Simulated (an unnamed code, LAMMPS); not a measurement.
# A frame of liquid K2Si2O5 from 1350 K, run at 400 K (126 atoms): a short ab initio trajectory, part 3 of 3

Aim: follow a frame of liquid K2Si2O5 from 1350 K, run at 400 K (126 atoms) for a short time with forces from DFT, then look at structure and electrons in the last frame.

unnamed code; Kohn-Sham DFT, PBE, PAW (set soft_2), plane waves.

The cell: 28 K, 70 O and 28 Si. The network of bonds at the start is that of the classical potential that made the cell. The cell was made at 1350 K but the dynamics is set to 400 K: the trajectory isn't one at 1350 K. Sampling is at Γ alone, for a cell whose shortest periodic width is 13 Å.

So far, density (g/cm³): step 5 (structure statistics late in the run) 2.18.

### Step 6. Single point at the last frame

The last frame is solved again with fuller output, to read the electronic structure of a thermally displaced geometry.

Contents of input.yaml:

```yaml
crystal:
  lattice:
    - [13.1792, 0.0, 0.0]
    - [0.0, 13.1792, 0.0]
    - [0.0, 0.0, 13.1792]
  atoms:
    - { symbol: K, position: [0.2001, 0.07096, 0.1561] }
    - { symbol: K, position: [0.07971, 0.7678, 0.76886] }
    - { symbol: K, position: [0.41889, 0.93969, 0.82999] }
    - { symbol: K, position: [0.56129, 0.62101, 0.97407] }
    - { symbol: K, position: [0.74789, 0.43381, 0.96774] }
    - { symbol: K, position: [0.44335, 0.05491, 0.0383] }
    - { symbol: K, position: [0.12431, 0.51551, 0.96203] }
    - { symbol: K, position: [0.06341, 0.33006, 0.25439] }
    - { symbol: K, position: [0.54349, 0.14853, 0.29503] }
    - { symbol: K, position: [0.99171, 0.06017, 0.32536] }
    - { symbol: K, position: [0.99409, 0.16509, 0.98179] }
    - { symbol: K, position: [0.71188, 0.00082, 0.51201] }
    - { symbol: K, position: [0.79373, 0.34926, 0.21209] }
    - { symbol: K, position: [0.58585, 0.61787, 0.72552] }
    - { symbol: K, position: [0.61591, 0.04712, 0.74572] }
    - { symbol: K, position: [0.78125, 0.87158, 0.93363] }
    - { symbol: K, position: [0.52827, 0.27384, 0.96527] }
    - { symbol: K, position: [0.30779, 0.36559, 0.95902] }
    - { symbol: K, position: [0.7566, 0.36826, 0.4914] }
    - { symbol: K, position: [0.19259, 0.98854, 0.75997] }
    - { symbol: K, position: [0.30903, 0.7404, 0.03196] }
    - { symbol: K, position: [0.26357, 0.84533, 0.51903] }
    - { symbol: K, position: [0.84574, 0.71922, 0.29067] }
    - { symbol: K, position: [0.92566, 0.14411, 0.62084] }
    - { symbol: K, position: [0.1899, 0.13149, 0.51144] }
    - { symbol: K, position: [0.59992, 0.54146, 0.24935] }
    - { symbol: K, position: [0.6501, 0.92404, 0.19615] }
    - { symbol: K, position: [0.70132, 0.6879, 0.53176] }
    - { symbol: O, position: [0.24996, 0.24678, 0.78036] }
    - { symbol: O, position: [0.61881, 0.48721, 0.46246] }
    - { symbol: O, position: [0.43975, 0.72437, 0.8267] }
    - { symbol: O, position: [0.91906, 0.16206, 0.17546] }
    [... 88 atom lines left out ...]
    - { symbol: Si, position: [0.46799, 0.11277, 0.56078] }
    - { symbol: Si, position: [0.12926, 0.8322, 0.3024] }
    - { symbol: Si, position: [0.6849, 0.09317, 0.00285] }
    - { symbol: Si, position: [0.30525, 0.53244, 0.20147] }
    - { symbol: Si, position: [0.0073, 0.91401, 0.09728] }
    - { symbol: Si, position: [0.00865, 0.8766, 0.52016] }
kpoints:
  mp_grid: { grid: [1, 1, 1] }
hamiltonian:
  xc: pbe
scf:
  occupations: { method: fermi_dirac, width: 0.116 }
output:
  forces: true
  stress: true
  populations: true
  dos:
    method: { smearing: { sigma: 0.15 } }
    de: 0.1
    projected: { site_lists: { K: [K], O: [O], Si: [Si] } }
  eigenvalues: true
  write_density: true
  write_potential: true
  volumetric_format: npy
  elf: true
```

Started as:

```console
> dft run input.yaml --threads 4 --pin off --max-ram 8192MiB --backend cpu --events-out ev --progress --plain --runs-dir out
```

Numbers of over 12 decimals in the logs are rounded to 6 here.

Output:

```text
[...]
Crystal: 126 atoms, lattice volume = 2289.113 Å³
Basis set: ecut = 420 eV, 44713 PW (Γ), exchange–correlation on 180×180×180 points (8 copies of the dense FFT grid, shifted against one another)
Bands: 522, of which v1, the nominal top of the filled ones, is band 392 counted from 1 (391 counted from 0)
Symmetry: 1 space group operations
[...]
k-points: 1
[...]
SCF iter   1: F=—  HF=-100699.141460 eV  |F-HF|=—  |Δ(HF+E_count)|=         —  Δρ=2.05e-3  dr2=1.80e-1  ethr=1.77e-3  ⟨swp⟩=7.0  Hψ=2383  notcnv=0  defer=77
[...]
SCF iter  10: F=-100699.123662 eV  HF=-100699.123662 eV  |F-HF|=1.07e-8  |Δ(HF+E_count)|=   1.14e-7  Δρ=1.77e-6  dr2=7.05e-8  ethr=1.28e-11  ⟨swp⟩=21.0  Hψ=4886  notcnv=0
SCF 1 converged in 10 iterations: F = -100699.123662 eV  dr2 = 7.05e-8
[...]
WARN: The input density's exchange-correlation potential varies sharply where the density is thin. Do not read a vacuum level from v_tot or v_xc, or from such a field of the output density. On a cell that repeats whose density bears no net charge and no dipole along the vacuum's axis use v_es (v_loc + v_h of the components); [...]
SCF converged after 10 iterations
Free energy (F): -100699.123662 eV
[...]
Internal energy: -100699.120385 eV  (E = F + TS)
E sigma→0 (E₀):  -100699.122023 eV
Entropy (-TS):   -0.003277 eV (-0.026 meV/atom)
Fermi energy:    4.867917 eV
[...]
--- Forces (eV/Å), atoms counted from 1 ---
  atom   1  K      0.84453296     0.47479752     0.16882095
  atom   2  K      0.15221050     0.14888149    -0.53899477
  atom   3  K      0.42058839    -0.48382731     0.23624431
  atom   4  K     -0.46244971    -0.04324996    -0.39321521
  atom   5  K     -0.15398949    -0.01323562    -0.76572496
  atom   6  K     -0.27164365     0.39572354     0.48852868
  atom   7  K     -0.51090392    -0.36409052     0.04093193
  atom   8  K     -0.45755096     0.07525913    -0.44599344
  atom   9  K     -0.19601254    -0.45474705    -0.57693013
  atom  10  K     -0.08779261    -0.23617918     0.62678606
  atom  11  K     -0.35851027     0.37435968    -0.38102838
  atom  12  K      0.42854232    -0.22396658    -0.13070536
  atom  13  K      0.70809563    -0.24640991     0.07123108
  atom  14  K     -0.57764581     0.43607395     0.05199569
[...]
atom 125  Si     1.31810736     0.81934950    -1.45535407
  atom 126  Si    -1.44172887     1.17355708    -1.18773790
  max |Σ_I F_I| component: 1.05e-4 eV/Å
--- Stress (GPa, compression-positive) ---
       -1.580665      -0.568937      -0.023884
       -0.568937       0.400407       0.217926
       -0.023885       0.217927      -0.823436
  P = ⅓ Tr σ = -0.6679 GPa (-6.679 kbar)
--- Band table (eV) ---
[...]
--- Löwdin populations: 126 sites ---
  site symbol       q [e]
     0      K      8.1392
     1      K      8.1184
     2      K      8.1221
[...]
125     Si      2.4469
  spilling = 0.010685 (of n_electrons = 784.000000)
```

It took 48 s on 4 threads of Arm Neoverse V2, shared host; peak memory 3.2 GiB.

The program notes that the exchange-correlation potential is rough where the density is thin.

The run gave:

| Quantity | Value |
| --- | --- |
| free energy | -100699.1237 eV |
| free energy per atom | -799.1994 eV/atom |
| SCF cycles | 10 |
| pressure | -0.6679 GPa |
| r.m.s. force component | 1.29 eV/Å |
| longest force | 6.697 eV/Å |
| Fermi energy | 4.868 eV |
| gap (highest filled to lowest empty level) | 1.645 eV |
| spilling of the projection | 0.01069 |

Neighbours are counted within 3.15 Å (O-K), 2.16 Å (O-Si), the cutoffs taken from the dynamics.

Length of the force by element and coordination:

```
element  coordination  atoms  mean length of the force (eV/Å)  spread  least   most
      K           all     28                            0.667   0.278  0.241   1.57
      K             1      1                            0.629       0  0.629  0.629
      K             2      2                            0.582   0.027  0.555  0.609
      K             3     11                            0.715   0.362  0.284   1.57
      K             4      9                            0.690   0.249  0.241   1.10
      K             5      3                            0.636  0.0433  0.580  0.685
      K             6      2                            0.461  0.0888  0.372   0.55
      O           all     70                             1.70    1.08  0.155   6.29
      O             2     16                             1.61   0.987  0.155   4.18
      O             3     37                             1.87    1.14  0.327   6.29
      O             4     15                             1.37   0.963  0.197   3.73
      O             5      2                             1.83   0.747   1.09   2.58
     Si           all     28                             3.07    1.54  0.492   6.70
```

Löwdin charges by element and coordination (they lack the spilled electrons, 0.066 e an atom on average):

```
element  coordination  atoms  mean charge (e)  spread   least    most
      K           all     28            0.871  0.0104   0.846   0.890
      K             1      1            0.881       0   0.881   0.881
      K             2      2            0.864  0.0048   0.859   0.869
      K             3     11            0.873  0.0075   0.861   0.885
      K             4      9            0.869  0.0118   0.854   0.890
      K             5      3            0.868  0.0156   0.846   0.882
      K             6      2            0.869   0.003   0.866   0.872
      O           all     70           -0.878  0.0799   -1.02  -0.779
      O             2     16           -0.827  0.0608   -1.00  -0.779
      O             3     37           -0.869  0.0691   -1.01  -0.790
      O             4     15           -0.945  0.0748   -1.02  -0.787
      O             5      2           -0.963  0.0084  -0.972  -0.955
     Si           all     28             1.62  0.0745    1.51    1.76
```

States in the cell by windows of 1 eV, zero at the Fermi level; the larger projections on atomic orbitals stand beside the total:

```
from (eV)  to (eV)  total   O p  Si p  K s   K p
      -14      -13   64.2   0.9   0.2  0.1  62.5
      -13      -12    9.2   1.1   0.1  0.0   7.4
      -12      -11    7.4   4.9   0.4  0.0   0.0
      -11      -10   12.6   8.4   1.0  0.0   0.1
      -10       -9   18.4  12.9   2.3  0.0   0.1
       -9       -8   24.3  18.0   4.3  0.0   0.1
       -8       -7   19.8  15.0   3.7  0.0   0.1
       -7       -6   35.6  28.2   3.8  0.2   0.2
       -6       -5   69.5  58.9   4.8  0.5   0.3
       -5       -4   77.3  69.5   3.0  0.9   0.3
       -4       -3   76.2  70.4   2.3  0.7   0.3
       -3       -2   63.2  59.4   1.4  0.4   0.3
       -2       -1   12.3  11.6   0.2  0.1   0.1
       -1        0    1.9   1.8   0.0  0.0   0.0
        0        1    2.0   0.1   0.0  1.5   0.0
        1        2    6.0   0.4   0.1  4.3   0.1
        2        3   15.2   1.1   0.7  8.5   0.1
        3        4   31.5   2.5   3.8  9.4   0.1
        4        5   63.4   4.2  10.8  6.7   0.1
```

Between -26 and -14 eV lie 236 more states.

The stored curve holds about 728 of the 784 electrons; the rest, give or take the few that broadening carries across the Fermi level, lie in deeper levels below its range.

The levels nearest the highest filled one (over half full), pooled over k-points and spins:

```
level less the highest filled one (eV)  occupation
                                -0.997           2
                                -0.934           2
                                -0.868           2
                                -0.666           2
                                -0.317           2
                                     0        2.00
                                  1.65       0.002
                                  2.37           0
                                  2.55           0
                                  2.72           0
                                  3.05           0
                                  3.18           0
```

ELF in the bc plane at fractional x = 0.078, with atoms of K and O and Si within 0.2 Å of it. It is the smooth field of the valence electrons, not physical close to the nuclei.

Values, 13 rows by 16 columns, each cell a mean:
```
0.53 0.10 0.41 0.32 0.03 0.04 0.06 0.69 0.86 0.33 0.72 0.69 0.38 0.03 0.06 0.42
0.02 0.03 0.06 0.06 0.38 0.61 0.23 0.15 0.31 0.10 0.54 0.46 0.24 0.08 0.00 0.02
0.03 0.48 0.63 0.35 0.70 0.78 0.59 0.04 0.01 0.01 0.06 0.64 0.79 0.66 0.04 0.03
0.08 0.75 0.65 0.59 0.36 0.44 0.21 0.01 0.02 0.19 0.18 0.52 0.75 0.41 0.15 0.05
0.05 0.37 0.48 0.21 0.36 0.25 0.03 0.01 0.16 0.74 0.74 0.32 0.10 0.56 0.75 0.51
0.06 0.02 0.03 0.05 0.26 0.18 0.17 0.04 0.07 0.54 0.69 0.29 0.11 0.65 0.70 0.52
0.02 0.04 0.09 0.01 0.16 0.65 0.69 0.41 0.06 0.06 0.10 0.04 0.06 0.35 0.43 0.16
0.04 0.06 0.01 0.00 0.19 0.66 0.68 0.39 0.42 0.21 0.05 0.19 0.13 0.69 0.67 0.52
0.28 0.46 0.06 0.01 0.25 0.40 0.16 0.55 0.68 0.62 0.40 0.75 0.52 0.48 0.60 0.22
0.10 0.16 0.01 0.06 0.74 0.80 0.57 0.27 0.56 0.30 0.44 0.70 0.50 0.45 0.50 0.15
0.03 0.01 0.01 0.02 0.40 0.68 0.34 0.02 0.10 0.19 0.23 0.11 0.20 0.73 0.72 0.36
0.59 0.23 0.01 0.00 0.01 0.03 0.01 0.01 0.02 0.07 0.09 0.02 0.08 0.41 0.46 0.46
0.71 0.42 0.22 0.26 0.02 0.00 0.02 0.29 0.48 0.11 0.35 0.44 0.09 0.07 0.29 0.74
```
Columns run along b (13.2 Å), rows up along c (13.2 Å). Atoms in or near the plane, at fractional coordinates: K at (0.77, 0.77), K at (0.33, 0.25), O at (0.89, 0.61), O at (0.88, 0.41), O at (0.01, 0.04), O at (0.87, 0.18), O at (0.14, 0.73), O at (0.53, 0.33), O at (0.39, 0.46), O at (0.69, 0.94), Si at (0.61, 0.24).

Electrostatic potential energy in the bc plane at fractional x = 0.078, with atoms of K and O and Si within 0.2 Å of it. With pseudopotentials it is smooth inside the atoms' cores, unlike the true potential.

Ten even steps from '0' (-38 eV) to '9' (9 eV), each cell a mean:
```
9999988889999999863247884127999999999
9999988899999999874457983016999999999
9999999999999999988889998779999999999
9999999999987999999999999998778999999
9999999887610399999999999862115899999
9999424654533699999999999850002799999
9997101554689999999999999974236899999
9999757888899999999999999998889999999
9999999999999999999999413899999732699
9999999999999999999998302799999500399
9999999999999999999999878999999855799
9999888999999878999999999999998777899
9999888999998201688999999999999877899
9998889999998312678899999999999511599
9888899999999988887679999999998300499
8888899999988899982016999755876556899
8888899998743478994114456200453257899
9888999998400048999740002545775578999
9999999998521258999850003799998535899
9999999999877789999986557899998200699
9999999999999999999999999999999745789
6899999999999999999999999999999877787
0179999999999999998899999999999988871
1489988889999999886678999999999999984
```
Columns run along b (13.2 Å; values clipped at the 3rd and 97th percentile), rows up along c (13.2 Å). Atoms in or near the plane, at fractional coordinates: K at (0.77, 0.77), K at (0.33, 0.25), O at (0.89, 0.61), O at (0.88, 0.41), O at (0.01, 0.04), O at (0.87, 0.18), O at (0.14, 0.73), O at (0.53, 0.33), O at (0.39, 0.46), O at (0.69, 0.94), Si at (0.61, 0.24).

Mean Löwdin charges: K +0.87, O -0.88, Si +1.62 e (they miss 1.1 % of the electrons, so they add up to more than the cell's charge). The largest share in the top eV of filled states is O p (97 % of the projected weight), and in the lowest eV of empty states K s (81 % of the projected weight).

The surroundings of O89, which has 2 bonded neighbours where the commonest count for O is 3, nearest first, numbered as they follow in the input and with coordinates relative to it.

```
 atom      x      y      z  distance (Å)  bonds  Löwdin charge (e)     Fx     Fy  Fz (eV/Å)
  O89   0.00   0.00   0.00          0.00      2              -0.81   0.75   0.36      -1.51
Si114  -0.38  -0.35   1.59          1.67      4               1.64   0.23  -0.28      -0.79
Si115   1.16   0.16  -1.21          1.68      4               1.71   0.23  -0.87       0.98
  O91   0.24   1.03   2.28          2.51      4              -0.84   0.80   0.19       1.84
  O82   0.54  -1.76   1.82          2.59      2              -0.81  -0.03  -0.15       0.43
  O86   0.77   1.57  -1.95          2.62      2              -0.81   0.78   1.36      -0.04
  O77   0.96  -1.05  -2.24          2.65      2              -0.80  -0.64   0.14       0.05
  O97  -1.93  -0.37   1.92          2.74      3              -0.97   0.02  -0.65       0.31
  O78   2.73  -0.06  -0.70          2.82      3              -0.81   1.35   0.95      -0.10
  K28  -2.51   0.69  -1.79          3.16      3               0.88   0.36  -0.18      -0.11
   K2   2.47   1.75   1.33          3.31      5               0.88   0.15   0.15      -0.54
  O51   0.29  -3.61  -0.28          3.63      3              -0.91  -0.23  -0.19       0.13
Si107   0.55  -3.38   1.25          3.65      4               1.62   0.18   0.11       0.44
```

The column of bonds counts only the pairs O-K within 3.15 Å, O-Si within 2.16 Å; other neighbours, such as metal atoms beside each other in a compound, aren't counted, and periodic images can show an atom twice.

### Step 7. Outcome

```
mean temperature, second half                    : 871.9 K
temperature swing, second half                   : 79.35 K
free energy per atom                             : -799.1994 eV/atom
pressure                                         : -0.6679 GPa
r.m.s. force component                           : 1.29 eV/Å
gap (highest filled to lowest empty level) : 1.645 eV
wall time of the 3 DFT runs                      : 37 min
```

What this shows: Over the second half of 100 fs the temperature averages 872 K, falling from about 938 to 746 K (means over the first and last quarter of that half). The mean temperature of 872 K lies well off the 400 K of the input, so the thermostat hasn't yet brought the run to equilibrium. The count of bonds goes from 210 in the first frame to 213 in the last, by one set of cutoffs: 22 pairs passed out of them and 25 came within. The run spans 0.10 ps, too short for its means to be equilibrium values. With the cutoffs above, 39 % of K atoms have 3, 53 % of O atoms have 3 and all Si atoms have 4 bonded neighbours. 60 % of the oxygens bridge two formers (Si) and 40 % are non-bridging.

Between filled and empty levels lie 1.65 eV (at Γ alone); a semilocal functional tends to put such gaps too low. In a disordered cell it changes from sample to sample and from frame to frame.

**Limits.** The starting topology of bonds comes from the classical model; in DFT 22 of its 210 bonded pairs passed out of the cutoffs and 25 came within them. The pressure of a single frame lacks the kinetic term, about 0.66 GPa here.

[Logs are printed without paths, hosts, clocks, repeated set-up lines and the standing remarks that a program may print on its own settings, such as how far it seeks lower states.]

[Hosts, paths, dates, database ids (printed as entryN), source tags and the programs' standing remarks are cut or masked in the printed files.]
